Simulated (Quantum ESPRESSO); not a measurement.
# 2H-WSSe, 2 layers, AA' stacking, stepped through the field along the normal, part 3 of 4

Aim: how the results for 2H-WSSe, 2 layers, AA' stacking change with the field along the normal.

Quantum ESPRESSO 7.5; plane-wave DFT, PBE, GBRV ultrasoft pseudopotentials.

So far. Step 2 (Relaxing cell and ions of the reference):  The last row is no step: it is a fresh SCF in the final cell with a new plane-wave basis, +2 meV from the row before.

### Step 5. Band structure, 0 V/Å

Bands along a path place the edges.

m0.bands.in

```
&control
  prefix = 'm0.bands'
  outdir = './out'
  pseudo_dir = './pseudo'
  calculation = 'bands'
  tefield = .true.
  dipfield = .true.
/
&system
  ibrav = 0
  nat = 6
  ntyp = 3
  ecutwfc = 40
  ecutrho = 200
  occupations = 'smearing'
  smearing = 'fd'
  degauss = 0.002
  edir = 3
  emaxpos = 0.97
  eopreg = 0.04
  eamp = 0.0
  nbnd = 32
/
&electrons
  conv_thr = 1e-07
  mixing_beta = 0.4
  electron_maxstep = 120
  mixing_mode = 'local-TF'
/
ATOMIC_SPECIES
  Se  78.9710  se_pbe_v1.uspp.F.UPF
  W   183.8400  w_pbe_v1.2.uspp.F.UPF
  S   32.0600  s_pbe_v1.4.uspp.F.UPF
CELL_PARAMETERS angstrom
  3.22046184700000 0.00000000000000 0.00000000000000
  -1.61023092400000 2.78900177200000 0.00000000000000
  0.00000000000000 0.00000000000000 27.40962561700000
ATOMIC_POSITIONS crystal
  Se  0.333333333300 0.666666666700 0.325977280300
  W   0.000000000000 0.000000000000 0.388718857000
  S   0.333333333300 0.666666666700 0.445000037500
  Se  0.000000000000 0.000000000000 0.555476934100
  W   0.333333333300 0.666666666700 0.618199931800
  S   0.000000000000 0.000000000000 0.674530280000
K_POINTS crystal_b
4
  0.0000000000 0.0000000000 0.0000000000 10
  0.5000000000 0.0000000000 0.0000000000 10
  0.3333333333 0.3333333333 0.0000000000 10
  0.0000000000 0.0000000000 0.0000000000 1
```

Run with:

```sh
$ cp -r out/m0.scf.save out/m0.bands.save
$ cp out/m0.scf.xml out/m0.bands.xml
$ OMP_NUM_THREADS=1 mpirun -n 4 pw.x -nk 4 -in m0.bands.in > m0.bands.out
```

The program printed:

```text
[banner, memory and clock lines left out]
Program PWSCF v.7.5 starts

          URL

     Presently no symmetry can be used with electric field

     Atomic positions and unit cell read from directory:
     ./out/m0.bands.save/

     G-vector sticks info

     bravais-lattice index     =            0
     lattice parameter (alat)  =       6.0858  a.u.
     unit-cell volume          =    1661.3711 (a.u.)^3
     number of atoms/cell      =            6
     number of atomic types    =            3
     number of electrons       =        52.00
     number of Kohn-Sham states=           32
     kinetic-energy cutoff     =      40.0000  Ry
     charge density cutoff     =     200.0000  Ry
     Exchange-correlation=  SLA  PW   PBX  PBC
                           (   1   4   3   4   0   0   0)

     celldm(1)=   6.085791  celldm(2)=   0.000000  celldm(3)=   0.000000
     celldm(4)=   0.000000  celldm(5)=   0.000000  celldm(6)=   0.000000

     crystal axes: (cart. coord. in units of alat)
               a(1) = (   1.000000   0.000000   0.000000 )
               a(2) = (  -0.500000   0.866025   0.000000 )
               a(3) = (   0.000000   0.000000   8.511085 )

     reciprocal axes: (cart. coord. in units 2 pi/alat)
               b(1) = (  1.000000  0.577350 -0.000000 )
               b(2) = (  0.000000  1.154701  0.000000 )
               b(3) = (  0.000000 -0.000000  0.117494 )

     PseudoPot. # 1 for Se read from file:
     ./pseudo/se_pbe_v1.uspp.F.UPF
     Pseudo is Ultrasoft + core correction, Zval =  6.0
     Generated by new atomic code, or converted to UPF format
     Using radial grid of  877 points,  6 beta functions with:
                l(1) =   0
                l(2) =   0
                l(3) =   1
                l(4) =   1
                l(5) =   2
                l(6) =   2
     Q(r) pseudized with  8 coefficients,  rinner =    1.300   1.300   1.300
                                                       1.300   1.300

     PseudoPot. # 2 for W  read from file:
     ./pseudo/w_pbe_v1.2.uspp.F.UPF
     Pseudo is Ultrasoft + core correction, Zval = 14.0
     Generated by new atomic code, or converted to UPF format
     Using radial grid of  923 points,  8 beta functions with:
                l(1) =   0
                l(2) =   0
                l(3) =   0
                l(4) =   1
                l(5) =   1
                l(6) =   2
                l(7) =   2
                l(8) =   3
     Q(r) pseudized with  6 coefficients,  rinner =    1.350   1.350   1.350
                                                       1.350   1.350   1.350
                                                       1.350

     PseudoPot. # 3 for S  read from file:
     ./pseudo/s_pbe_v1.4.uspp.F.UPF
     Pseudo is Ultrasoft + core correction, Zval =  6.0
     Generated by new atomic code, or converted to UPF format
     Using radial grid of  907 points,  6 beta functions with:
                l(1) =   0
                l(2) =   0
                l(3) =   1
                l(4) =   1
                l(5) =   2
                l(6) =   2
     Q(r) pseudized with  8 coefficients,  rinner =    1.300   1.300   1.300
                                                       1.300   1.300

     atomic species   valence    mass     pseudopotential
     Se                6.00    78.97100     Se( 1.00)
     W                14.00   183.84000     W ( 1.00)
     S                 6.00    32.06000     S ( 1.00)

     No symmetry found

   Cartesian axes

     site n.     atom                  positions (alat units)
         1        Se     tau(   1) = (  -0.0000000   0.5773503   2.7744205  )
         2        W      tau(   2) = (   0.0000000   0.0000000   3.3084194  )
         3        S      tau(   3) = (  -0.0000000   0.5773503   3.7874333  )
         4        Se     tau(   4) = (   0.0000000   0.0000000   4.7277116  )
         5        W      tau(   5) = (  -0.0000000   0.5773503   5.2615524  )
         6        S      tau(   6) = (   0.0000000   0.0000000   5.7409848  )

     number of k points=    31  Fermi-Dirac smearing, width (Ry)=  0.0020
                       cart. coord. in units 2pi/alat
        k(    1) = (   0.0000000   0.0000000   0.0000000), wk =   0.0645161
        k(    2) = (   0.0500000   0.0288675   0.0000000), wk =   0.0645161
        k(    3) = (   0.1000000   0.0577350   0.0000000), wk =   0.0645161
        k(    4) = (   0.1500000   0.0866025   0.0000000), wk =   0.0645161
        k(    5) = (   0.2000000   0.1154701   0.0000000), wk =   0.0645161
        k(    6) = (   0.2500000   0.1443376   0.0000000), wk =   0.0645161
        k(    7) = (   0.3000000   0.1732051   0.0000000), wk =   0.0645161
        k(    8) = (   0.3500000   0.2020726   0.0000000), wk =   0.0645161
        k(    9) = (   0.4000000   0.2309401   0.0000000), wk =   0.0645161
        k(   10) = (   0.4500000   0.2598076   0.0000000), wk =   0.0645161
        k(   11) = (   0.5000000   0.2886751   0.0000000), wk =   0.0645161
        k(   12) = (   0.4833333   0.3175426   0.0000000), wk =   0.0645161
        k(   13) = (   0.4666667   0.3464102   0.0000000), wk =   0.0645161
        k(   14) = (   0.4500000   0.3752777   0.0000000), wk =   0.0645161
        k(   15) = (   0.4333333   0.4041452   0.0000000), wk =   0.0645161
        k(   16) = (   0.4166667   0.4330127   0.0000000), wk =   0.0645161
        k(   17) = (   0.4000000   0.4618802   0.0000000), wk =   0.0645161
        k(   18) = (   0.3833333   0.4907477   0.0000000), wk =   0.0645161
        k(   19) = (   0.3666667   0.5196152   0.0000000), wk =   0.0645161
        k(   20) = (   0.3500000   0.5484828   0.0000000), wk =   0.0645161
        k(   21) = (   0.3333333   0.5773503   0.0000000), wk =   0.0645161
        k(   22) = (   0.3000000   0.5196152   0.0000000), wk =   0.0645161
        k(   23) = (   0.2666667   0.4618802   0.0000000), wk =   0.0645161
        k(   24) = (   0.2333333   0.4041452   0.0000000), wk =   0.0645161
        k(   25) = (   0.2000000   0.3464102   0.0000000), wk =   0.0645161
        k(   26) = (   0.1666667   0.2886751   0.0000000), wk =   0.0645161
        k(   27) = (   0.1333333   0.2309401   0.0000000), wk =   0.0645161
        k(   28) = (   0.1000000   0.1732051   0.0000000), wk =   0.0645161
        k(   29) = (   0.0666667   0.1154701   0.0000000), wk =   0.0645161
        k(   30) = (   0.0333333   0.0577350   0.0000000), wk =   0.0645161
        k(   31) = (   0.0000000   0.0000000   0.0000000), wk =   0.0645161

     Dense  grid:    79499 G-vectors     FFT dimensions: (  27,  27, 240)

     Smooth grid:    56885 G-vectors     FFT dimensions: (  25,  25, 216)

     The potential is recalculated from file :
[...]
k = 0.4500 0.2598 0.0000 (  7118 PWs)   bands (ev):

   -72.1406 -71.4944 -36.5285 -36.3519 -36.3117 -35.8819 -35.7042 -35.6653
   -10.9534 -10.6582 -10.3063  -9.9708  -4.5388  -3.8746  -3.3220  -2.8073
    -2.3733  -1.7412  -1.3285  -0.6637  -0.3637   0.2815   0.8390   0.8555
     1.4987   1.5132   4.5531   4.7289   5.2017   5.3851   5.7326   6.3968

          k = 0.5000 0.2887 0.0000 (  7136 PWs)   bands (ev):

   -72.1402 -71.4940 -36.5356 -36.3507 -36.3134 -35.8890 -35.7030 -35.6670
   -10.8795 -10.6270 -10.2376  -9.9425  -4.6326  -3.9696  -3.3920  -2.8502
    -2.3954  -1.7414  -1.3580  -0.6934  -0.3754   0.2733   0.8789   0.8907
     1.5378   1.5574   4.5941   4.8600   5.2426   5.5401   5.6961   6.3664

          k = 0.4833 0.3175 0.0000 (  7122 PWs)   bands (ev):

   -72.1402 -71.4940 -36.5346 -36.3504 -36.3153 -35.8880 -35.7027 -35.6688
   -10.8730 -10.6231 -10.2313  -9.9387  -4.6158  -3.9532  -3.3957  -2.8489
    -2.3962  -1.7390  -1.3712  -0.7122  -0.3692   0.2778   0.6271   1.0804
     1.2882   1.7438   4.5810   4.8786   5.2287   5.5609   5.7184   6.3244

          k = 0.4667 0.3464 0.0000 (  7124 PWs)   bands (ev):

   -72.1401 -71.4939 -36.5317 -36.3501 -36.3212 -35.8851 -35.7024 -35.6747
   -10.8540 -10.6117 -10.2129  -9.9275  -4.5658  -3.9048  -3.4076  -2.8467
    -2.3977  -1.7337  -1.4052  -0.7595  -0.3568   0.2618   0.3363   0.9679
     1.2218   1.8843   4.5437   4.9256   5.1950   5.5987   5.7916   6.1322

          k = 0.4500 0.3753 0.0000 (  7080 PWs)   bands (ev):

   -72.1399 -71.4937 -36.5267 -36.3492 -36.3304 -35.8801 -35.7015 -35.6839
   -10.8235 -10.5936 -10.1835  -9.9096  -4.4837  -3.8259  -3.4296  -2.8481
    -2.3972  -1.7311  -1.4444  -0.8178  -0.3485  -0.0687   0.3113   0.6007
     1.3236   1.9851   4.4819   4.9824   5.1496   5.6091   5.8820   5.9585

          k = 0.4333 0.4041 0.0000 (  7108 PWs)   bands (ev):

   -72.1397 -71.4935 -36.5201 -36.3484 -36.3434 -35.8735 -35.7007 -35.6970
   -10.7836 -10.5701 -10.1451  -9.8865  -4.3716  -3.7200  -3.4629  -2.8595
    -2.3913  -1.7378  -1.4720  -0.8768  -0.4632  -0.3483   0.1994   0.3200
     1.4031   2.0633   4.3918   4.9975   5.1257   5.5052   5.8092   6.1139

          k = 0.4167 0.4330 0.0000 (  7126 PWs)   bands (ev):

   -72.1394 -71.4932 -36.5118 -36.3590 -36.3473 -35.8653 -35.7125 -35.6996
   -10.7371 -10.5430 -10.1004  -9.8598  -4.2327  -3.6023  -3.4962  -2.8855
    -2.3777  -1.7518  -1.4842  -0.9813  -0.8007  -0.3864  -0.1793   0.3064
     1.4759   2.1345   4.2722   4.9057   5.1638   5.3316   5.8331   6.1843

          k = 0.4000 0.4619 0.0000 (  7140 PWs)   bands (ev):

   -72.1391 -71.4930 -36.5022 -36.3761 -36.3463 -35.8556 -35.7296 -35.6986
   -10.6877 -10.5146 -10.0530  -9.8317  -4.0718  -3.5913  -3.4135  -2.9259
    -2.3602  -1.7630  -1.5118  -1.2860  -0.8899  -0.6311  -0.3430   0.2792
     1.5534   2.2103   4.1281   4.7653   5.0858   5.3137   5.8612   6.0618

          k = 0.3833 0.4907 0.0000 (  7144 PWs)   bands (ev):

   -72.1389 -71.4927 -36.4912 -36.3939 -36.3453 -35.8446 -35.7474 -35.6976
   -10.6398 -10.4876 -10.0072  -9.8048  -3.8966  -3.6466  -3.2576  -2.9731
    -2.3550  -1.7746  -1.7002  -1.4601  -0.9527  -0.8995  -0.3802   0.2374
     1.6404   2.2951   3.9717   4.6110   4.9469   5.3983   5.8070   6.0753

          k = 0.3667 0.5196 0.0000 (  7144 PWs)   bands (ev):

   -72.1387 -71.4925 -36.4794 -36.4112 -36.3445 -35.8329 -35.7648 -35.6968
   -10.5984 -10.4647  -9.9680  -9.7819  -3.7319  -3.6892  -3.1165  -3.0021
    -2.4069  -1.9420  -1.7695  -1.5706  -1.1302  -0.9152  -0.4040   0.1877
     1.7313   2.3835   3.8228   4.4670   4.8400   5.4895   5.7324   6.1478

          k = 0.3500 0.5485 0.0000 (  7140 PWs)   bands (ev):

   -72.1385 -71.4924 -36.4682 -36.4264 -36.3437 -35.8216 -35.7799 -35.6960
   -10.5694 -10.4490  -9.9406  -9.7660  -3.7448  -3.5685  -3.0904  -2.9330
    -2.5370  -2.0135  -1.8610  -1.6443  -1.1810  -0.9258  -0.4158   0.1440
     1.8070   2.4572   3.7101   4.3594   4.7766   5.5695   5.6798   6.2096

          k = 0.3333 0.5774 0.0000 (  7134 PWs)   bands (ev):

   -72.1385 -71.4923 -36.4623 -36.4338 -36.3434 -35.8157 -35.7873 -35.6957
   -10.5585 -10.4431  -9.9303  -9.7601  -3.7591  -3.5079  -3.1000  -2.8821
    -2.6125  -1.9987  -1.9479  -1.6504  -1.1868  -0.9316  -0.4187   0.1252
     1.8384   2.4879   3.6667   4.3181   4.7565   5.6219   5.6436   6.2335

          k = 0.3000 0.5196 0.0000 (  7140 PWs)   bands (ev):

   -72.1387 -71.4926 -36.4755 -36.4139 -36.3446 -35.8289 -35.7674 -35.6969
   -10.6120 -10.4701  -9.9804  -9.7872  -3.6934  -3.6559  -3.0706  -2.9820
    -2.3835  -1.9882  -1.7685  -1.6273  -1.1701  -0.9176  -0.3901   0.2115
     1.7092   2.3590   3.8263   4.4645   4.8216   5.4312   5.7345   6.1294

          k = 0.2667 0.4619 0.0000 (  7130 PWs)   bands (ev):

   -72.1396 -71.4934 -36.4836 -36.3839 -36.3480 -35.8370 -35.7374 -35.7003
   -10.7877 -10.5545 -10.1456  -9.8690  -3.7921  -3.4588  -3.1523  -2.7923
    -2.2381  -1.8644  -1.6544  -1.4543  -0.9675  -0.9352  -0.2278   0.4201
     1.4507   2.0961   4.0428   4.6320   4.9622   5.1768   5.8004   5.8641

          k = 0.2333 0.4041 0.0000 (  7120 PWs)   bands (ev):

   -72.1410 -71.4949 -36.4758 -36.3540 -36.3537 -35.8293 -35.7076 -35.7060
   -11.0797 -10.6956 -10.4184  -9.9965  -3.7326  -3.1096  -3.0434  -2.4670
    -2.3166  -1.9603  -1.4952  -1.1434  -0.9796  -0.4889   0.0260   0.6607
     1.2493   1.8881   3.9132   4.5625   4.8986   5.1911   5.5567   5.8167

          k = 0.2000 0.3464 0.0000 (  7092 PWs)   bands (ev):

   -72.1430 -71.4969 -36.4516 -36.3617 -36.3261 -35.8050 -35.7140 -35.6796
   -11.4494 -10.9084 -10.7315 -10.1545  -3.5201  -2.8896  -2.6124  -2.5525
    -2.0596  -1.8757  -1.5670  -0.9464  -0.6224   0.0097   0.2623   0.8805
     1.1529   1.7931   3.6645   4.3688   4.6880   5.0910   5.3961   5.6911

          k = 0.1667 0.2887 0.0000 (  7090 PWs)   bands (ev):

   -72.1455 -71.4993 -36.4141 -36.3712 -36.3016 -35.7675 -35.7235 -35.6552
   -11.8467 -11.2386 -10.9708 -10.3253  -3.4160  -2.7954  -2.6086  -2.1733
    -1.8953  -1.5232  -1.2551  -0.7790  -0.2115   0.3711   0.4699   1.0587
     1.1323   1.7842   3.5972   4.2854   4.4707   4.9157   5.2713   5.5007

          k = 0.1333 0.2309 0.0000 (  7064 PWs)   bands (ev):

   -72.1480 -71.5018 -36.3813 -36.3683 -36.2809 -35.7336 -35.7219 -35.6345
   -12.2270 -11.6002 -11.1580 -10.4910  -3.7031  -2.8525  -2.4148  -1.7779
    -1.5043  -1.0946  -0.7572  -0.4007  -0.0653   0.5168   0.6086   1.1425
     1.3253   1.8896   3.7415   4.3527   4.4129   4.8719   5.1668   5.3224

          k = 0.1000 0.1732 0.0000 (  7062 PWs)   bands (ev):

   -72.1504 -71.5043 -36.3906 -36.3217 -36.2649 -35.7428 -35.6752 -35.6185
   -12.5555 -11.9209 -11.3145 -10.6362  -4.0587  -3.1877  -1.9118  -1.3145
    -1.1382  -0.6692  -0.3782  -0.0171   0.0071   0.5897   0.6637   1.1983
     1.6260   2.1075   4.0185   4.4869   4.5592   4.9520   5.2082   5.2412

          k = 0.0667 0.1155 0.0000 (  7062 PWs)   bands (ev):

   -72.1524 -71.5063 -36.3984 -36.2813 -36.2534 -35.7507 -35.6349 -35.6070
   -12.8072 -12.1686 -11.4342 -10.7487  -4.3543  -3.4745  -1.4245  -0.9629
    -0.6911  -0.6594  -0.0390   0.0482   0.2928   0.6493   0.9312   1.2165
     1.8392   2.3405   4.4077   4.6451   4.7616   5.1543   5.2376   5.2632

          k = 0.0333 0.0577 0.0000 (  7059 PWs)   bands (ev):

   -72.1537 -71.5076 -36.4036 -36.2538 -36.2465 -35.7559 -35.6074 -35.6001
   -12.9650 -12.3244 -11.5093 -10.8198  -4.5457  -3.6626  -1.0283  -0.7781
    -0.7501  -0.3029  -0.1076   0.3110   0.5529   0.6493   1.1984   1.2492
     1.8937   2.5088   4.7459   4.8251   4.8708   5.0484   5.3929   5.4977

          k = 0.0000 0.0000 0.0000 (  7089 PWs)   bands (ev):

   -72.1542 -71.5080 -36.4057 -36.2443 -36.2443 -35.7579 -35.5979 -35.5979
   -13.0187 -12.3775 -11.5349 -10.8440  -4.6117  -3.7278  -0.8111  -0.8111
    -0.7578  -0.1484  -0.1484   0.4275   0.6378   0.6378   1.2857   1.2857
     1.8837   2.5659   4.7984   4.7984   5.0633   5.0633   5.4698   5.4698

     XML data file, pseudopotentials, collected wavefunctions

                                        0.00s GPU  (     747 calls)
[key lines of the parts left out:]
Dipole field         -0.0010 Ry au,
```

Wall time 49 s (4 MPI ranks of Arm Neoverse V2, shared host); peak memory 0.44 GiB.

Band numbers count within the set of bands kept for display. Electronic bands along the path, in eV, zero at the highest filled level of the SCF mesh; v1 is the highest filled band, c1 the lowest empty one:

```
  point     v4     v3     v2     v1    c1    c2    c3    c4
      Γ  -1.28  -1.28  -0.68   0.00  2.23  2.23  2.50  2.50
halfway  -1.83  -1.62  -1.51  -0.92  1.32  1.81  2.01  2.47
      M  -1.69  -1.68  -1.03  -1.01  2.03  2.29  2.68  2.97
halfway  -2.75  -2.26  -1.09  -0.43  1.71  2.34  2.60  2.77
      K  -2.98  -2.44  -0.73  -0.08  1.10  1.75  2.19  3.06
halfway  -2.10  -1.51  -1.43  -0.78  1.03  1.72  1.90  2.35
      Γ  -1.28  -1.28  -0.68   0.00  2.23  2.23  2.50  2.50
```

Along this path the valence top lies at Γ and the conduction bottom between K and Γ.

### Step 6. SCF with pw.x, 0.05 V/Å

m1.scf.in

```
&control
  prefix = 'm1.scf'
  outdir = './out'
  pseudo_dir = './pseudo'
  calculation = 'scf'
  tprnfor = .true.
  tefield = .true.
  dipfield = .true.
/
&system
  ibrav = 0
  nat = 6
  ntyp = 3
  ecutwfc = 40
  ecutrho = 200
  occupations = 'smearing'
  smearing = 'fd'
  degauss = 0.002
  edir = 3
  emaxpos = 0.97
  eopreg = 0.04
  eamp = 0.00097235
  nbnd = 32
/
&electrons
  conv_thr = 1e-09
  mixing_beta = 0.4
  electron_maxstep = 120
  mixing_mode = 'plain'
  startingpot = 'file'
/
ATOMIC_SPECIES
  Se  78.9710  se_pbe_v1.uspp.F.UPF
  W   183.8400  w_pbe_v1.2.uspp.F.UPF
  S   32.0600  s_pbe_v1.4.uspp.F.UPF
CELL_PARAMETERS angstrom
  3.22046184700000 0.00000000000000 0.00000000000000
  -1.61023092400000 2.78900177200000 0.00000000000000
  0.00000000000000 0.00000000000000 27.40962561700000
ATOMIC_POSITIONS crystal
  Se  0.333333333300 0.666666666700 0.325977280300
  W   0.000000000000 0.000000000000 0.388718857000
  S   0.333333333300 0.666666666700 0.445000037500
  Se  0.000000000000 0.000000000000 0.555476934100
  W   0.333333333300 0.666666666700 0.618199931800
  S   0.000000000000 0.000000000000 0.674530280000
K_POINTS automatic
  12 12 1 0 0 0
```

Run with:

```sh
$ cp -r out/m0.scf.save out/m1.scf.save
$ OMP_NUM_THREADS=1 mpirun -n 4 pw.x -nk 4 -in m1.scf.in > m1.scf.out
```

The program printed:

```text
[banner, memory and clock lines left out]
Program PWSCF v.7.5 starts
[...]
number of electrons       =        52.00
     number of Kohn-Sham states=           32
     kinetic-energy cutoff     =      40.0000  Ry
     charge density cutoff     =     200.0000  Ry
[...]
number of k points=    74  Fermi-Dirac smearing, width (Ry)=  0.0020
[...]
Dense  grid:    79499 G-vectors     FFT dimensions: (  27,  27, 240)
[...]
The initial density is read from file :
[...]
negative rho (up, down):  1.316E-01 0.000E+00
[...]
Starting wfcs are   42 randomized atomic wfcs
[...]
negative rho (up, down):  1.317E-01 0.000E+00
[...]
estimated scf accuracy    <       0.00517448 Ry
[...]
negative rho (up, down):  1.317E-01 0.000E+00
[...]
estimated scf accuracy    <       0.06808083 Ry
[...]
negative rho (up, down):  1.317E-01 0.000E+00
[...]
estimated scf accuracy    <       0.00007650 Ry
[...]
negative rho (up, down):  1.317E-01 0.000E+00
[...]
estimated scf accuracy    <       0.00002671 Ry
[...]
negative rho (up, down):  1.317E-01 0.000E+00
[...]
estimated scf accuracy    <       0.00001408 Ry
[...]
negative rho (up, down):  1.316E-01 0.000E+00
[...]
estimated scf accuracy    <       0.00000640 Ry
[...]
negative rho (up, down):  1.316E-01 0.000E+00
[...]
estimated scf accuracy    <       0.00000012 Ry
[...]
negative rho (up, down):  1.316E-01 0.000E+00
[...]
estimated scf accuracy    <       0.00000038 Ry
[...]
negative rho (up, down):  1.316E-01 0.000E+00
[...]
estimated scf accuracy    <       0.00000013 Ry
[...]
negative rho (up, down):  1.316E-01 0.000E+00
[...]
estimated scf accuracy    <       0.00000002 Ry
[...]
negative rho (up, down):  1.316E-01 0.000E+00
[...]
estimated scf accuracy    <          6.4E-09 Ry
[...]
negative rho (up, down):  1.316E-01 0.000E+00
[...]
Computed dipole along edir(3) :
        Dipole               -0.0791 Ry au,         -0.2009 Debye
        Dipole field         -0.0006 Ry au,
        E field amplitude [Ha a.u.]:  9.7235E-04
        Potential amp.        0.1562 Ry
        Total length         49.7248 bohr
[...]
the Fermi energy is     3.0632 ev
!    total energy              =    -453.96950854 Ry
     estimated scf accuracy    <          3.0E-10 Ry
     smearing contrib. (-TS)   =      -0.00000000 Ry
     internal energy E=F+TS    =    -453.96950854 Ry
[...]
one-electron contribution =   -3155.73019919 Ry
     hartree contribution      =    1582.69619397 Ry
     xc contribution           =    -158.97212781 Ry
     ewald contribution        =    1278.03642347 Ry
     electric field correction =       0.00020102 Ry
     convergence has been achieved in  12 iterations
     negative rho (up, down):  1.316E-01 0.000E+00
[...]
Total force =     0.007585     Total SCF correction =     0.000122
[...]
```

Wall time 2 min (4 MPI ranks); peak memory 0.91 GiB; 8.1 min of CPU time.

Numbers from this step:

```
free energy                          : -6176.5698 eV
Fermi energy                         : 3.063 eV
dipole along the normal              : -0.04183 e·Å
valence top, on the run's zero       : 2.587 eV
conduction bottom, on the run's zero : 3.583 eV
gap by band count                    : 0.9956 eV
```

(Continued in part 4 of 4.)

[Logs are printed without paths, hosts, clocks, repeated set-up lines and the standing remarks that a program may print on its own settings, such as how far it seeks lower states.]

[Hosts, paths, dates, database ids (printed as entryN), source tags and the programs' standing remarks are cut or masked in the printed files.]

[Maps of the electrostatic potential energy from the unnamed code leave out the sawtooth potential of an applied field or a dipole correction, so their vacuum need not be flat; planar profiles and work functions include it.]
